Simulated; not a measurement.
# PtSe2/PtSe2 (aligned bilayer): band gap by G0W0 on HSE06

Wanted: the gap of PtSe2/PtSe2 (aligned bilayer) with a many-body correction, and the time that it takes.

Main program and level: unnamed code; HSE06, then G0W0 on it, plane waves, PAW.

**1. The starting structure**

The cell holds 6 atoms: 2 Pt and 4 Se. Its edges and angles: a = 3.740 Å, b = 3.740 Å, c = 39.500 Å, α = 90.0°, β = 90.0°, γ = 120.0°. It derives from Pt1Se2. Regions: layer 1 (PtSe2), 3 atoms (1 Pt and 2 Se); layer 2 (PtSe2), 3 atoms (1 Pt and 2 Se). Vacuum lies along c.

The structure was relaxed with PBE-D3(BJ) (ions only). The runs that relaxed it are not among those shown. Spin-orbit coupling is left out unless a step names it. The Coulomb interaction is cut off across the vacuum.

The logs state that the PAW files were generated under PBE.

**2. The starting point: HSE06**

HSE06 mixes in a quarter of exact exchange at short range.

This step: DFT, HSE06, plane waves, PAW; PAW set soft_1.

input.yaml

```yaml
crystal:
  lattice:
    - [3.74, 0.0, 0.0]
    - [-1.87, 3.2389350102, 0.0]
    - [0.0, 0.0, 39.5]
  atoms:
    - { symbol: Pt, position: [0.0, 0.0, 0.4300956978] }
    - { symbol: Se, position: [0.3333333333, 0.6666666667, 0.4630343396] }
    - { symbol: Se, position: [0.6666666667, 0.3333333333, 0.3969395353] }
    - { symbol: Pt, position: [0.3333333333, 0.6666666667, 0.5699043022] }
    - { symbol: Se, position: [0.6666666667, 0.3333333333, 0.6030604647] }
    - { symbol: Se, position: [0.0, 0.0, 0.5369656604] }
  periodic: [true, true, false]
kpoints:
  mp_grid: { grid: [6, 6, 1] }
  band_path:
    path:
      - [0.0, 0.0, 0.0]
      - [0.5, 0.0, 0.0]
      - [0.3333333333, 0.3333333333, 0.0]
      - [0.0666666667, 0.0666666667, 0.0]
      - [0.25, 0.0, 0.0]
      - [0.2, 0.0, 0.0]
    npoints: 1
hamiltonian:
  xc: hse06
  pseudopotentials: { kind: paw, paw: { folder: soft_1 } }
scf:
  occupations: { method: fixed }
  n_extra_bands: 6
output:
  eigenvalues: true
```

Started as:

```console
$ dft run input.yaml --threads 32 --pin off --max-ram 82944MiB --backend cuda --events-out ev --progress --plain --runs-dir out --devices 1 --max-vram 78GiB
```

Numbers of over 12 decimals in the logs are rounded to 6 here.

Output:

```text
scf.n_extra_bands = 6 over 50 filled bands (N_el = 100.0): the run solves 56 bands
GPUs: using 1 of 1 available (devices: 1).
Engine: dft, aarch64-unknown-linux-gnu
Pseudopotentials: kind: paw
Pseudopotential: Pt, paw, valence charge 18, recommended cutoff 420 eV (normal), soft_1/Pt.paw
Pseudopotential: Se, paw, valence charge 16, recommended cutoff 420 eV (normal), soft_1/Se.paw
Functional definition: HSE06
  parameter a = 0.25
  parameter omega = 0.11/bohr
  exchange = pbe_x - a*pbe_x_sr(omega) + a*exact_x_sr(omega)
  correlation = pbe_c
davidson cushion auto → on  (no smearing: the cushion is to keep the highest requested band from converging to the state above it; pin scf.eigensolver.cushion to override)
[...]
Crystal: 6 atoms, lattice volume = 478.488 Å³
Basis set: ecut = 420 eV, 9409 PW (Γ)
Bands: 56, of which v1, the nominal top of the filled ones, is band 50 counted from 1 (49 counted from 0)
Symmetry: 12 space group operations
Space group: P-3m1 (ITA 164), of the structure as read, at distance tolerance 7.8e-5 Å
k-points: 7 of 36
Non-local potential: Pt, projectors of the file, l = 0: 3, l = 1: 2, l = 2: 2, l = 3: 1
Non-local potential: Se, projectors of the file, l = 0: 2, l = 1: 2, l = 2: 3, l = 3: 1
PAW form: soft (Blöchl's): semilocal exchange-correlation on the pseudo side does not see the compensation charge
PAW frozen core: Pt, regenerated for the run's functional, and the local potential with it (the file was generated under x = pbe(κ = 0.804, μ = 0.219515), c = pbe(β = 0.066725))
PAW frozen core: Se, regenerated for the run's functional, and the local potential with it (the file was generated under x = pbe(κ = 0.804, μ = 0.219515), c = pbe(β = 0.066725))
PAW one-centre angular grid: Pt, 590 points (default); XC on 64 Gauss nodes
PAW one-centre angular grid: Se, 590 points (default); XC on 64 Gauss nodes
Initial density: superposition of atomic densities (neutral atoms: chi_scale 0, normalization atom)
Initial wavefunctions: pseudopotential atomic-orbital guess
[...]
Functional: x = pbe(κ = 0.804, μ = 0.219515), c = pbe(β = 0.066725), warm-up for x = pbe(κ = 0.804, μ = 0.219515) + 0.25 (exact − pbe) at short range (hse, ω = 0.207870 Å⁻¹), c = pbe(β = 0.066725); HSE06 as pw.x's `hse` composes it (authors' and Libxc's form: `xc: wpbeh`)
iter 1 solved again at ethr=8.89e-3 eV; its pass at ethr=1.00e-1 eV (dr2=8.89e0 eV) is discarded
SCF iter   1: F=—  HF=-46929.767766 eV  |F-HF|=—  |Δ(HF+E_count)|=         —  Δρ=4.15e-2  dr2=9.25e0  ethr=8.89e-3  ⟨swp⟩=4.4  Hψ=2010  notcnv=0
preconditioner: auto → none  [insulator: Δε(μ)=1.269 eV  Ē_g=7.987 eV  n_scr=92 (ndim 8)  ℏωp=11.3 eV  f_vac=0.707]
SCF iter   2: F=—  HF=-46931.547320 eV  |F-HF|=—  |Δ(HF+E_count)|=    1.78e0  Δρ=4.08e-2  dr2=1.76e1  ethr=8.89e-3  ⟨swp⟩=4.1  Hψ=1091  notcnv=0
[...]
SCF iter   8: F=-46928.091942 eV  HF=-46928.091991 eV  |F-HF|=4.91e-5  |Δ(HF+E_count)|=   1.03e-4  Δρ=1.45e-4  dr2=7.68e-5  ethr=1.03e-7  ⟨swp⟩=4.7  Hψ=1443  notcnv=0
SCF 1 stopped early in 8 iterations: F = -46928.091942 eV  dr2 = 7.68e-5
  greatest PAW one-centre occupation: 1.000 electrons in one spin orbital (limit 2), on the Pt atom at site 3 (counted from 0), in its partial waves of l = 0
[...]
Exchange kernel: α = 0.2500, screened, ω = 0.2079 Å⁻¹, Wigner–Seitz truncation, v(0) = 1046.5441 eV·Å³, q-mesh 6×6×1, nearest image of the exchange supercell L = 22.44 Å, pair-density grid 18×18×180, without the augmentation charges, whose exchange is taken in its separable form by FFT convolution over the k-point mesh (sized by the pseudopotential files, 24×24×270 at the most), smooth part of the exact exchange by density-matrix convolution in up to 10.80 GiB of GPU memory as planned if the GPU has room (build and FFT work areas not counted)
Frozen-core exchange: fock
SCF iter   1: F=—  HF=-46938.343563 eV  |F-HF|=—  |Δ(HF+E_count)|=         —  Δρ=3.25e-3  dr2=2.14e-2  ethr=7.68e-7  ⟨swp⟩=12.7  Hψ=2135  notcnv=0
preconditioner: auto → none  [insulator: Δε(μ)=1.453 eV  Ē_g=9.284 eV  n_scr=92 (ndim 8)  ℏωp=11.3 eV  f_vac=0.711]
SCF iter   2: F=—  HF=-46938.324625 eV  |F-HF|=—  |Δ(HF+E_count)|=   1.89e-2  Δρ=1.41e-3  dr2=9.08e-3  ethr=7.68e-7  ⟨swp⟩=4.0  Hψ=1482  notcnv=0
[...]
SCF iter   8: F=-46938.354120 eV  HF=-46938.354123 eV  |F-HF|=3.73e-6  |Δ(HF+E_count)|=   5.25e-5  Δρ=1.24e-5  dr2=1.48e-5  ethr=3.63e-9  ⟨swp⟩=4.3  Hψ=1317  notcnv=0
SCF 2 stopped early in 8 iterations: F = -46938.354120 eV  dr2 = 1.48e-5
hybrid outer 1: dexx = +3.802e-2 eV, tail = 3.72e-4 eV
[...]
Exchange kernel: α = 0.2500, screened, ω = 0.2079 Å⁻¹, Wigner–Seitz truncation, v(0) = 1046.5441 eV·Å³, q-mesh 6×6×1, nearest image of the exchange supercell L = 22.44 Å, pair-density grid 18×18×180, without the augmentation charges, whose exchange is taken in its separable form by FFT convolution over the k-point mesh (sized by the pseudopotential files, 24×24×270 at the most), smooth part of the exact exchange by density-matrix convolution in up to 10.80 GiB of GPU memory as planned if the GPU has room (build and FFT work areas not counted)
Frozen-core exchange: fock
SCF iter   1: F=—  HF=-46938.355106 eV  |F-HF|=—  |Δ(HF+E_count)|=         —  Δρ=6.28e-5  dr2=3.46e-5  ethr=1.86e-6  ⟨swp⟩=3.4  Hψ=886  notcnv=0
[...]
SCF iter   2: F=—  HF=-46938.355118 eV  |F-HF|=—  |Δ(HF+E_count)|=   1.23e-5  Δρ=3.62e-5  dr2=5.66e-5  ethr=2.69e-8  ⟨swp⟩=4.0  Hψ=1411  notcnv=0
iter 3 solved again at ethr=4.77e-10 eV; its pass at ethr=2.69e-8 eV (dr2=4.77e-7 eV) is discarded
SCF iter   3: F=—  HF=-46938.355113 eV  |F-HF|=—  |Δ(HF+E_count)|=   5.03e-6  Δρ=1.58e-5  dr2=1.47e-6  ethr=4.77e-10  ⟨swp⟩=3.9  Hψ=1903  notcnv=0
SCF iter   4: F=—  HF=-46938.355119 eV  |F-HF|=—  |Δ(HF+E_count)|=   5.55e-6  Δρ=8.71e-6  dr2=4.64e-7  ethr=4.77e-10  ⟨swp⟩=5.4  Hψ=1341  notcnv=0  defer=4
SCF iter   5: F=—  HF=-46938.355119 eV  |F-HF|=—  |Δ(HF+E_count)|=   1.62e-7  Δρ=2.55e-6  dr2=1.02e-7  ethr=3.88e-10  ⟨swp⟩=3.0  Hψ=1116  notcnv=0
SCF iter   6: F=-46938.355119 eV  HF=-46938.355119 eV  |F-HF|=1.56e-9  |Δ(HF+E_count)|=   1.55e-8  Δρ=1.34e-6  dr2=4.05e-8  ethr=6.23e-11  ⟨swp⟩=3.4  Hψ=1038  notcnv=0
SCF 3 converged in 6 iterations: F = -46938.355119 eV  dr2 = 4.05e-8
hybrid outer 2: dexx = +7.988e-6 eV, tail = 2.81e-7 eV, Δε = 4.14e-3 eV (about 1.78e-4 eV left of the loop's levels)
[...]
NSCF: frozen V_eff on 6 k-points
hybrid SCF converged: 2 outer / 14 inner (+8 warm-up), last move |dexx| = 7.99e-6 eV, tail = 2.81e-7 eV
Stability not checked: this state was not tested for a lower state beside it, because the functional holds exact exchange (a hybrid, or Hartree-Fock), whose exchange loop this test does not read (fock_operator; see scf.lower_state_search)
Free energy (F): -46938.355120 eV
Frozen-core exchange: fock
Harris-Foulkes:  -46938.355120 eV  (|F-HF|=1.56e-9)
Internal energy: -46938.355120 eV  (E = F + TS)
E sigma→0 (E₀):  -46938.355120 eV
Fermi energy:    -5.698448 eV
--- Per-component energies (eV) ---
  E_band       = -3983.524895
  E_kinetic    = 1628.810375
  E_local      = -496122.372600  (includes V_loc(G=0)·N_el)
  E_nonlocal   = -1011.926778
  E_hartree    = 247046.435617
  E_xc         = -645.226674
  E_vxc        = -719.120003  (∫ρ·V_xc dr)
  E_exx        = -400.168400  (= α·E_x^exact, valence–valence)
  E_paw        = -27247.852562  (= ΣΔE_a)
  E_vpaw       = -1051.443995  (= ΣTr[D̂ρ^β])
  E_aug_tail   = 0.000728  (compensation charges beyond the density's cutoff)
  E_ewald      = 229822.285338
  E_core_change = -8.340164  (= ΣΔE_core)
  E_smearing   = -0.000000  (= −TS)
  E_closure    = -0.000000  (closes the sum)
  Σ components = -46938.355120   (vs F -46938.355120, Δ=-1.46e-11)
--- Band table (eV; the first three rows and the last of 7) ---
  k-point 0: bands = [... 46 lower, -6.3081, -6.1503, -6.1503, -5.8700, -2.6759, -2.6759, -2.5372, -2.5372, ... 2 higher]
  k-point 1: bands = [... 46 lower, -6.4899, -6.4631, -6.3065, -5.6984, -4.0425, -3.7355, -3.0238, -2.7907, ... 2 higher]
  k-point 2: bands = [... 46 lower, -7.4052, -7.2254, -7.1382, -6.6778, -4.0994, -3.3517, -3.1105, -2.7643, ... 2 higher]
  k-point 6: bands = [... 46 lower, -7.7050, -7.5955, -7.5489, -7.5489, -4.1836, -3.7762, -3.7762, -3.3679, ... 2 higher]
  the weakly bound empty levels are not read free of the cell's end (exact_exchange)
```

It took 15 s on 1 × NVIDIA GB200 (shared by 2 runs) with 32 threads of Arm Neoverse V2, shared host; peak memory 2.6 GiB; 79 s of CPU time.

The column dr2 measures how far the density is from self-consistency, as an energy; F and HF (Harris–Foulkes) agree once it is small.

Numbers from this step:

```
gap                             : 1.145 eV
valence top at                  : k = (0.067, 0.067, 0.000)
conduction bottom at            : k = (0.250, 0.000, 0.000)
least direct gap                : 1.626 eV
cell height                     : 39.5 Å
thickness between outer atoms   : 8.142 Å
ionisation potential (top face) : 5.582 eV
electron affinity (top face)    : 4.436 eV
exact-exchange fraction         : 0.25
```

Over mesh and listed points the gap is 1.145 eV, from k = (0.067, 0.067, 0.000) to k = (0.250, 0.000, 0.000). The least direct gap found is 1.626 eV, at k = (0.200, 0.000, 0.000). On the 6×6×1 mesh alone the same run gives 1.515 eV, so that mesh misses an edge of HSE06: 1.515 − 1.145 = +0.370 eV.

[end of part 1 of 2]

[Paths, hosts, dates, memory and timing lines, banners, echoed tables and standing remarks are left out of the program output.]

[Logs are printed without paths, hosts, clocks, repeated set-up lines and the standing remarks that a program may print on its own settings, such as how far it seeks lower states.]

[Runs of the session that timed out or met a known fault of the program may be left out.]

[Cells called generated may have been cut or substituted from an entry of the Crystallography Open Database or the Materials Project.]

[Hosts, paths, dates, database ids (printed as entryN), source tags and the programs' standing remarks are cut or masked in the printed files.]
